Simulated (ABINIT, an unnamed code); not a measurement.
# BH3 (Pm-3m): zone-centre phonons

Which modes does BH3 (Pm-3m) have at the zone centre?

Main program and level: ABINIT 10.8.3; DFT LDA, scalar-relativistic, plane waves, PseudoDojo norm-conserving pseudopotentials.

The structure was built from a prototype and need not be the compound's stable phase.

### Step 1. Set-up

The structure is cubic, space group Pm-3m (No. 221). The conventional cell has a = 2.781 Å, b = 2.781 Å, c = 2.781 Å, α = 90.00°, β = 90.00°, γ = 90.00°. B has 6 H at 1.39 Å nearest. Nearest to H lie 2 B at 1.39 Å. Farther neighbours are not listed.

### Step 2. Relaxation

The harmonic expansion needs vanishing forces, and a free crystal bears no stress, so cell and atoms are brought to rest. Stress is more sensitive to the basis than forces are: the last 3 Ha under the cutoff are smoothed with ecutsm.

The starting cell comes from a relaxation made beforehand in the unnamed code (LDA, PseudoDojo NC).

The input, relax.abi:

```
# relaxation
ionmov 2
optcell 2
dilatmx 1.08
ntime 40
tolmxf 1.0d-05
tolvrs 1.0d-14
prtwf 0
prtden 0
chksymtnons 0

# basis, mesh and filling
ecut 42.0
ecutsm 3.0
ngkpt 12 12 12
nshiftk 1
shiftk 0.0 0.0 0.0
istwfk *1
occopt 3
tsmear 0.01
nband 8
nstep 100
diemac 1000000.0
prtebands 0
prtgsr 0
useylm 1

# cell and atoms
acell 3*1.0 Angstrom
rprim 
    2.781293531 0.0 0.0
    0.0 2.781293531 0.0
    0.0 0.0 2.781293531
ntypat 2
znucl 5 1
natom 4
typat 1 2 2 2
xred 
    0.0 0.0 0.0
    0.5 0.0 0.0
    0.0 0.5 0.0
    0.0 0.0 0.5
pp_dirpath "./pseudo"
pseudos "B.upf, H.upf"
```

Started as:

```console
OMP_NUM_THREADS=1 mpirun -n 2 abinit relax.abi > relax.log
```

Numbers of over 12 decimals in the logs are rounded to 6 here.

relax.abo, the main output file:

```text
[banners, grids, parts of the stress and lines that vanish by symmetry left out]
- input  file    -> relax.abi
- output file    -> relax.abo
- root for input  files -> relaxi
[...]
Symmetries : space group Pm -3 m (#221); Bravais cP (primitive cubic)
[...]
mpw =        2408          nfft =       46656          nkpt =          84
[...]
== DATASET  1 ==================================================================
[...]
cutoff_energies: {ecut:  42.0, pawecutdg:  -1.0, }
[...]
ETOT  1  -4.610589    -4.611E+00 1.403E-01 4.588E+01
 ETOT  2  -4.620822    -1.023E-02 4.985E-03 1.641E+00
 ETOT  3  -4.620901    -7.956E-05 6.151E-03 4.119E-02
 ETOT  4  -4.620902    -1.124E-06 2.704E-03 2.404E-04
 ETOT  5  -4.620902    -1.648E-08 1.201E-03 6.123E-06
[...]
At SCF step    9       vres2   =  3.65E-16 < tolvrs=  1.00E-14 =>converged.
[...]
sigma(1 1)= -2.23102256E-05  sigma(3 2)=  0.00000000E+00
  sigma(2 2)= -2.23102256E-05  sigma(3 1)=  0.00000000E+00
  sigma(3 3)= -2.23102256E-05  sigma(2 1)=  0.00000000E+00
[...]
convergence: {deltae: -5.507E-14, res2:  3.647E-16, residm:  1.065E-04, diffor: null, }
etotal    :  -4.62090230E+00
[...]
ETOT  1  -4.620907    -4.621E+00 8.408E-05 1.001E-02
[...]
At SCF step    7       vres2   =  2.40E-15 < tolvrs=  1.00E-14 =>converged.
[...]
sigma(1 1)= -1.50644674E-05  sigma(3 2)=  0.00000000E+00
  sigma(2 2)= -1.50644674E-05  sigma(3 1)=  0.00000000E+00
  sigma(3 3)= -1.50644674E-05  sigma(2 1)=  0.00000000E+00
[...]
convergence: {deltae:  1.359E-13, res2:  2.397E-15, residm:  1.122E-05, diffor: null, }
etotal    :  -4.62090775E+00
[...]
ETOT  1  -4.620910    -4.621E+00 5.349E-06 4.381E-02
[...]
ETOT  7  -4.620912    -1.368E-13 3.126E-06 1.071E-14
 ETOT  8  -4.620912     1.030E-13 1.089E-06 2.793E-17
 At SCF step    8       vres2   =  2.79E-17 < tolvrs=  1.00E-14 =>converged.
[...]
sigma(1 1)= -7.10884475E-08  sigma(3 2)=  0.00000000E+00
  sigma(2 2)= -7.10884475E-08  sigma(3 1)=  0.00000000E+00
  sigma(3 3)= -7.10884475E-08  sigma(2 1)=  0.00000000E+00
[...]
convergence: {deltae:  1.030E-13, res2:  2.793E-17, residm:  1.089E-06, diffor: null, }
etotal    :  -4.62091237E+00
[...]
At Broyd/MD step   3, gradients are converged :
[...]
sigma(1 1)= -7.10884475E-08  sigma(3 2)=  0.00000000E+00
  sigma(2 2)= -7.10884475E-08  sigma(3 1)=  0.00000000E+00
  sigma(3 3)= -7.10884475E-08  sigma(2 1)=  0.00000000E+00
[...]
- sigma(1 1)= -2.09149433E-03  sigma(3 2)=  0.00000000E+00
- sigma(2 2)= -2.09149433E-03  sigma(3 1)=  0.00000000E+00
- sigma(3 3)= -2.09149433E-03  sigma(2 1)=  0.00000000E+00
[...]
fcart     -0.0000000000E+00 -0.0000000000E+00 -0.0000000000E+00
           strten     -7.1088447495E-08 -7.1088447495E-08 -7.1088447496E-08
================================================================================

[key lines of the parts left out:]
pressure_GPa:   2.0915E-03
Total energy (etotal) [Ha]= -4.62091236900072E+00
```

Wall time 83 s (2 MPI ranks of Arm Neoverse N1, shared host); 2.8 min of CPU time.

Step by step:

```csv
step,energy less that of the first step (eV),largest force (eV/Å),volume (Å³)
1,0.0000,0.0000,21.51
2,-0.0001,0.0000,21.56
3,-0.0003,0.0000,21.65
```

```csv
"conventional cell, symmetrised",before,after,change
a (Å),2.781,2.787,+0.2 %
b (Å),2.781,2.787,+0.2 %
c (Å),2.781,2.787,+0.2 %
volume (Å³/atom),5.38,5.41,+0.6 %
```

Numbers from this step:

| Property | Result |
| --- | --- |
| volume per atom | 5.412 Å³ |
| pressure | 0.002091 GPa |
| gap on the k-mesh | 0 eV |

The volume changes by +0.6 % from the cell with which this run began.

### Step 3. Self-consistent run for the response

First-order wavefunctions inherit every error of the ground state, hence the very tight tolvrs. ecutsm is kept as in the relaxation, so that the cell stays at rest. Occupations are smeared.

The input, gs.abi:

```
# ground state
tolvrs 1.0d-16
prtden 1
prtwf 1

# basis, mesh and filling
ecut 42.0
ecutsm 3.0
ngkpt 12 12 12
nshiftk 1
shiftk 0.0 0.0 0.0
istwfk *1
occopt 3
tsmear 0.01
nband 8
nstep 100
diemac 1000000.0
prtebands 0
prtgsr 0
useylm 1

# cell and atoms
acell 3*1.0 Angstrom
rprim 
    2.787049393 0.0 0.0
    0.0 2.787049393 0.0
    0.0 0.0 2.787049393
ntypat 2
znucl 5 1
natom 4
typat 1 2 2 2
xred 
    0.0 0.0 0.0
    0.5 0.0 0.0
    0.0 0.5 0.0
    0.0 0.0 0.5
pp_dirpath "./pseudo"
pseudos "B.upf, H.upf"
```

Started as:

```console
OMP_NUM_THREADS=1 mpirun -n 2 abinit gs.abi > gs.log
```

gs.abo, the main output file:

```text
[banners, grids, parts of the stress and lines that vanish by symmetry left out]
- input  file    -> gs.abi
- output file    -> gs.abo
- root for input  files -> gsi
[...]
Symmetries : space group Pm -3 m (#221); Bravais cP (primitive cubic)
[...]
mpw =        1935          nfft =       32768          nkpt =          84
[...]
== DATASET  1 ==================================================================
[...]
cutoff_energies: {ecut:  42.0, pawecutdg:  -1.0, }
[...]
ETOT  1  -4.610805    -4.611E+00 1.046E-01 3.148E+01
 ETOT  2  -4.620829    -1.002E-02 6.950E-02 1.147E+00
 ETOT  3  -4.620911    -8.222E-05 5.434E-03 2.579E-02
 ETOT  4  -4.620912    -9.423E-07 2.660E-03 1.619E-04
 ETOT  5  -4.620912    -1.149E-08 9.393E-05 4.022E-06
[...]
ETOT  9  -4.620912    -9.059E-14 2.486E-05 6.469E-16
 ETOT 10  -4.620912    -1.883E-13 1.053E-05 3.991E-18
 At SCF step   10       vres2   =  3.99E-18 < tolvrs=  1.00E-16 =>converged.
[...]
sigma(1 1)= -7.11042700E-08  sigma(3 2)=  0.00000000E+00
  sigma(2 2)= -7.11042700E-08  sigma(3 1)=  0.00000000E+00
  sigma(3 3)= -7.11042700E-08  sigma(2 1)=  0.00000000E+00
[...]
convergence: {deltae: -1.883E-13, res2:  3.991E-18, residm:  1.053E-05, diffor: null, }
etotal    :  -4.62091237E+00
[...]
sigma(1 1)= -7.11042700E-08  sigma(3 2)=  0.00000000E+00
  sigma(2 2)= -7.11042700E-08  sigma(3 1)=  0.00000000E+00
  sigma(3 3)= -7.11042700E-08  sigma(2 1)=  0.00000000E+00
[...]
- sigma(1 1)= -2.09195985E-03  sigma(3 2)=  0.00000000E+00
- sigma(2 2)= -2.09195985E-03  sigma(3 1)=  0.00000000E+00
- sigma(3 3)= -2.09195985E-03  sigma(2 1)=  0.00000000E+00
[...]
fcart     -0.0000000000E+00 -0.0000000000E+00 -0.0000000000E+00
           strten     -7.1104269962E-08 -7.1104269962E-08 -7.1104269961E-08
================================================================================

[key lines of the parts left out:]
pressure_GPa:   2.0920E-03
```

Run time: 19 s. Hardware: 2 MPI ranks.

Read from the output:

```yaml
pressure: 0.002092 GPa
```

The cell stands at 0.0021 GPa, close enough for phonons.

### Step 4. Linear response at Γ

At q = 0 one unit cell holds all displacements. The response is solved for single atoms along the cell's directions, and symmetry skips those that follow from others. The crystal is treated as a metal, which screens a static field, so no field response is asked.

The input, dfpt_gamma.abi:

```

# common to the responses
getwfk_filepath "gso_WFK"
kptopt 2
nqpt 1
qpt 0.0 0.0 0.0
asr 0
chneut 0

# displacements
rfphon 1
rfatpol 1 4
rfdir 1 1 1
tolvrs 1.0d-10
prtwf 0

# basis, mesh and filling
ecut 42.0
ecutsm 3.0
ngkpt 12 12 12
nshiftk 1
shiftk 0.0 0.0 0.0
istwfk *1
occopt 3
tsmear 0.01
nband 8
nstep 100
diemac 1000000.0
prtebands 0
prtgsr 0
useylm 1

# cell and atoms
acell 3*1.0 Angstrom
rprim 
    2.787049393 0.0 0.0
    0.0 2.787049393 0.0
    0.0 0.0 2.787049393
ntypat 2
znucl 5 1
natom 4
typat 1 2 2 2
xred 
    0.0 0.0 0.0
    0.5 0.0 0.0
    0.0 0.5 0.0
    0.0 0.0 0.5
pp_dirpath "./pseudo"
pseudos "B.upf, H.upf"
```

Started as:

```console
OMP_NUM_THREADS=1 mpirun -n 2 abinit dfpt_gamma.abi > dfpt_gamma.log
```

dfpt_gamma.abo, the main output file:

```text
[banners, grids, parts of the stress and lines that vanish by symmetry left out]
- input  file    -> dfpt_gamma.abi
- output file    -> dfpt_gamma.abo
- root for input  files -> dfpt_gammai
- root for output files -> dfpt_gammao

 Symmetries : space group Pm -3 m (#221); Bravais cP (primitive cubic)
================================================================================
 Values of the parameters that define the memory need of the present run (RF).
     intxc =       0      iscf =       7    lmnmax =       8     lnmax =       4
     mgfft =      32  mpssoang =       2    mqgrid =    3001     natom =       4
  nloc_mem =       1    nspden =       1   nspinor =       1    nsppol =       1
      nsym =      48    n1xccc =    2501    ntypat =       2    occopt =       3
   xclevel =       1
-    mband =           8        mffmem =           1         mkmem =         434
-   mkqmem =         434        mk1mem =         434           mpw =        1935
      nfft =       32768          nkpt =         868
- my_mband =           8
================================================================================
================================================================================

--------------------------------------------------------------------------------
------------- Echo of variables that govern the present computation ------------
--------------------------------------------------------------------------------
-
- outvars: echo of selected default values
-   iomode0 =  0 , fftalg0 =312 , wfoptalg0 =  0
-
- outvars: echo of global parameters not present in the input file
-  max_nthreads =    1
-
 -outvars: echo values of preprocessed input variables
 [... echo left out ...]
================================================================================

 chkinp: Checking input parameters for consistency.

[...]
== DATASET  1 ==================================================================
-   mpi_nproc: 2, omp_nthreads: 1 (-1 if OMP is not activated)

--- !DatasetInfo
iteration_state: {dtset: 1, }
dimensions: {natom: 4, nkpt: 868, mband: 8, nsppol: 1, nspinor: 1, nspden: 1, mpw: 1935, }
cutoff_energies: {ecut:  42.0, pawecutdg:  -1.0, }
electrons: {nelect:   6.00000000E+00, charge:   0.00000000E+00, occopt:   3.00000000E+00, tsmear:   1.00000000E-02, }
meta: {optdriver: 1, rfphon: 1, }
...

 mkfilename: getwfk from: gso_WFK

 Real(R)+Recip(G) space primitive vectors, cartesian coordinates (Bohr,Bohr^-1):
 R(1)=  5.2667601  0.0000000  0.0000000  G(1)=  0.1898701  0.0000000  0.0000000
 R(2)=  0.0000000  5.2667601  0.0000000  G(2)=  0.0000000  0.1898701  0.0000000
 R(3)=  0.0000000  0.0000000  5.2667601  G(3)=  0.0000000  0.0000000  0.1898701
 Unit cell volume ucvol=  1.4609340E+02 bohr^3
 Angles (23,13,12)=  9.00000000E+01  9.00000000E+01  9.00000000E+01 degrees
 setup1 : take into account q-point for computing boxcut.

 getcut: wavevector=  0.0000  0.0000  0.0000  ngfft=  32  32  32
         ecut(hartree)=     42.000   => boxcut(ratio)=   2.08265

--- Pseudopotential description ------------------------------------------------
- pspini: atom type   1  psp file is ./pseudo/B.upf

- pspini: atom type   2  psp file is ./pseudo/H.upf

   2.55413253E+01                                ecore*ucvol(ha*bohr**3)
--------------------------------------------------------------------------------

 ==>  initialize data related to q vector <==

 The list of irreducible perturbations for this q vector is:
    1)    idir= 1    ipert=   1
    2)    idir= 1    ipert=   2
    3)    idir= 2    ipert=   2

[...]
The perturbation idir=   2  ipert=   1 is
 symmetric of a previously calculated perturbation.
 So, its SCF calculation is not needed.

 The perturbation idir=   3  ipert=   1 is
 symmetric of a previously calculated perturbation.
 So, its SCF calculation is not needed.

 The perturbation idir=   3  ipert=   2 is
 symmetric of a previously calculated perturbation.
 So, its SCF calculation is not needed.

 The perturbation idir=   1  ipert=   3 is
 symmetric of a previously calculated perturbation.
 So, its SCF calculation is not needed.

[...]
The perturbation idir=   2  ipert=   4 is
 symmetric of a previously calculated perturbation.
 So, its SCF calculation is not needed.

 The perturbation idir=   3  ipert=   4 is
 symmetric of a previously calculated perturbation.
 So, its SCF calculation is not needed.

--------------------------------------------------------------------------------
 Perturbation wavevector (in red.coord.)   0.000000  0.000000  0.000000
 Perturbation : displacement of atom   1   along direction   1
 Found     8 symmetries that leave the perturbation invariant.

[...]
dfpt_looppert : total number of electrons, from k and k+q
  fully or partially occupied states are    6.000000E+00 and    6.000000E+00.
 Initialisation of the first-order wave-functions :
  ireadwf=   0

--- !BeginCycle
iteration_state: {dtset: 1, }
solver: {iscf: 7, nstep: 100, nline: 4, wfoptalg: 0, }
tolerances: {tolvrs: 1.00E-10, }
...

     iter   2DEtotal(Ha)        deltaE(Ha) residm    vres2
-ETOT  1   1.604035     -1.572E+02 2.085E+00 2.795E+03
 ETOT  2  0.583820     -1.020E+00 6.056E-02 2.696E+01
 ETOT  3  0.570976     -1.284E-02 9.915E-03 1.015E+00
 ETOT  4  0.570830     -1.466E-04 1.345E-02 2.819E-03
 ETOT  5  0.570830     -2.398E-07 1.520E-03 1.133E-05
[...]
At SCF step    8       vres2   =  7.52E-13 < tolvrs=  1.00E-10 =>converged.
[...]
Mean square residual over all n,k,spin=   70.441E-08; max=  82.838E-05

 Thirteen components of 2nd-order total energy (hartree) are
 1,2,3: 0th-order hamiltonian combined with 1st-order wavefunctions
     kin0=   1.31532888E+02 eigvalue=   3.12748578E+00  local=  -5.80625428E+01
 4,5,6: 1st-order hamiltonian combined with 1st and 0th-order wfs
 loc psp =  -6.25036984E+01  Hartree=   1.36206307E+01     xc=  -4.86095437E+00
 note that "loc psp" includes a xc core correction that could be resolved
 7,8,9: eventually, occupation + non-local contributions
    edocc=   9.07349386E+00     enl0=   6.37631580E+01   enl1=  -2.53884620E+02
 1-9 gives the relaxation energy (to be shifted if some occ is /=2.0)
   erelax=  -1.58194159E+02
 10,11,12 Non-relaxation  contributions : frozen-wavefunctions and Ewald
 fr.local=   1.71985396E+01 fr.nonlo=   1.34757696E+02  Ewald=   7.15793229E+00
 13,14 Frozen wf xc core corrections (1) and (2)
 frxc 1  =  -2.10012907E+00  frxc 2 =   1.75095022E+00
 Resulting in :
 2DEtotal=    0.5708295563E+00 Ha. Also 2DEtotal=    0.155330635377E+02 eV
    (2DErelax=   -1.5819415934E+02 Ha. 2DEnonrelax=    1.5876498890E+02 Ha)
    (  non-var. 2DEtotal :    5.7082955285E-01 Ha)

[...]
Perturbation wavevector (in red.coord.)   0.000000  0.000000  0.000000
 Perturbation : displacement of atom   2   along direction   1
 Found     8 symmetries that leave the perturbation invariant.

[...]
dfpt_looppert : total number of electrons, from k and k+q
  fully or partially occupied states are    6.000000E+00 and    6.000000E+00.
 Initialisation of the first-order wave-functions :
  ireadwf=   0

--- !BeginCycle
iteration_state: {dtset: 1, }
solver: {iscf: 7, nstep: 100, nline: 4, wfoptalg: 0, }
tolerances: {tolvrs: 1.00E-10, }
...

     iter   2DEtotal(Ha)        deltaE(Ha) residm    vres2
-ETOT  1   3.021739     -3.183E+01 3.178E-01 2.206E+03
[...]
At SCF step    8       vres2   =  1.03E-12 < tolvrs=  1.00E-10 =>converged.
[...]
Mean square residual over all n,k,spin=   10.225E-07; max=  12.024E-04

 Thirteen components of 2nd-order total energy (hartree) are
 1,2,3: 0th-order hamiltonian combined with 1st-order wavefunctions
     kin0=   2.64879142E+01 eigvalue=   8.76684282E-01  local=  -6.25402265E+00
 4,5,6: 1st-order hamiltonian combined with 1st and 0th-order wfs
 loc psp =  -4.78586851E+01  Hartree=   9.41609201E+00     xc=  -4.62160376E+00
 note that "loc psp" includes a xc core correction that could be resolved
 7,8,9: eventually, occupation + non-local contributions
    edocc=   7.18628369E+00     enl0=  -4.04612729E-01   enl1=  -1.75147851E+01
 1-9 gives the relaxation energy (to be shifted if some occ is /=2.0)
   erelax=  -3.26867351E+01
 10,11,12 Non-relaxation  contributions : frozen-wavefunctions and Ewald
 fr.local=   5.50006325E+00 fr.nonlo=   6.59812488E+00  Ewald=   2.27574075E+01
 13,14 Frozen wf xc core corrections (1) and (2)
 frxc 1  =   0.00000000E+00  frxc 2 =   0.00000000E+00
 Resulting in :
 2DEtotal=    0.2168860555E+01 Ha. Also 2DEtotal=    0.590177022850E+02 eV
    (2DErelax=   -3.2686735090E+01 Ha. 2DEnonrelax=    3.4855595646E+01 Ha)
    (  non-var. 2DEtotal :    2.1688605792E+00 Ha)

[...]
Perturbation wavevector (in red.coord.)   0.000000  0.000000  0.000000
 Perturbation : displacement of atom   2   along direction   2
 Found     4 symmetries that leave the perturbation invariant.

--------------------------------------------------------------------------------

--------------------------------------------------------------------------------

 dfpt_looppert : total number of electrons, from k and k+q
  fully or partially occupied states are    6.000000E+00 and    6.000000E+00.
 Initialisation of the first-order wave-functions :
  ireadwf=   0

--- !BeginCycle
iteration_state: {dtset: 1, }
solver: {iscf: 7, nstep: 100, nline: 4, wfoptalg: 0, }
tolerances: {tolvrs: 1.00E-10, }
...

     iter   2DEtotal(Ha)        deltaE(Ha) residm    vres2
-ETOT  1  0.564298     -2.724E+01 1.995E+00 1.565E+02
[...]
ETOT  7  0.528660     -3.148E-12 1.757E-02 1.608E-10
 ETOT  8  0.528660     -1.247E-12 2.617E-03 3.460E-13

 At SCF step    8       vres2   =  3.46E-13 < tolvrs=  1.00E-10 =>converged.
[...]
Mean square residual over all n,k,spin=   12.716E-07; max=  26.170E-04

 Thirteen components of 2nd-order total energy (hartree) are
 1,2,3: 0th-order hamiltonian combined with 1st-order wavefunctions
     kin0=   2.72463553E+01 eigvalue=   1.07390914E+00  local=  -5.89607457E+00
 4,5,6: 1st-order hamiltonian combined with 1st and 0th-order wfs
 loc psp =  -3.85543134E+01  Hartree=   5.15150242E+00     xc=  -3.27023245E+00
 note that "loc psp" includes a xc core correction that could be resolved
 7,8,9: eventually, occupation + non-local contributions
    edocc=   3.33862440E+00     enl0=  -3.63520781E-01   enl1=  -1.60068136E+01
 1-9 gives the relaxation energy (to be shifted if some occ is /=2.0)
   erelax=  -2.72805635E+01
 10,11,12 Non-relaxation  contributions : frozen-wavefunctions and Ewald
 fr.local=   2.46292196E+01 fr.nonlo=   8.59376419E+00  Ewald=  -5.41376018E+00
 13,14 Frozen wf xc core corrections (1) and (2)
 frxc 1  =   0.00000000E+00  frxc 2 =   0.00000000E+00
 Resulting in :
 2DEtotal=    0.5286600400E+00 Ha. Also 2DEtotal=    0.143855725409E+02 eV
    (2DErelax=   -2.7280563520E+01 Ha. 2DEnonrelax=    2.7809223560E+01 Ha)
    (  non-var. 2DEtotal :    5.2866004375E-01 Ha)

[...]
---- first-order wavefunction calculations are completed ----

 ==> Compute Derivative Database <==

 [... matrices left out ...]
  Phonon wavevector (reduced coordinates) :  0.00000  0.00000  0.00000
 Phonon energies in Hartree :
  -1.726322E-05 -1.726322E-05 -1.726322E-05  1.845804E-03  1.845804E-03
   1.845804E-03  2.789651E-03  2.789651E-03  2.789651E-03  7.290805E-03
   7.290805E-03  7.290805E-03
 Phonon frequencies in cm-1    :
- -3.788839E+00 -3.788839E+00 -3.788839E+00  4.051071E+02  4.051071E+02
-  4.051071E+02  6.122577E+02  6.122577E+02  6.122577E+02  1.600147E+03
-  1.600147E+03  1.600147E+03

== END DATASET(S) ==============================================================
================================================================================

 -outvars: echo values of variables after computation
            acell      1.8897261259E+00  1.8897261259E+00  1.8897261259E+00 Bohr
           etotal      5.2866003999E-01
            fcart      0.0000000000E+00  0.0000000000E+00  0.0000000000E+00
           strten      0.0000000000E+00  0.0000000000E+00  0.0000000000E+00
================================================================================
```

Wall time 2 min (2 MPI ranks).

Numbers from this step:

- largest acoustic frequency at the zone centre before the sum rule: -3.79 cm⁻¹
- highest optical zone-centre mode (no LO-TO term): 1600 cm⁻¹
- lowest optical zone-centre mode: 405.1 cm⁻¹

The acoustic modes at Γ come out as far as 3.8 cm⁻¹ from zero, where they should vanish, a small numerical error.

(Part 1 of 2 ends here.)

[Host names and launcher messages were left out of these logs when they were recorded.]

[Logs are printed without paths, hosts, clocks, repeated set-up lines and the standing remarks that a program may print on its own settings, such as how far it seeks lower states.]

[Hosts, paths, dates, database ids (printed as entryN), source tags and the programs' standing remarks are cut or masked in the printed files.]
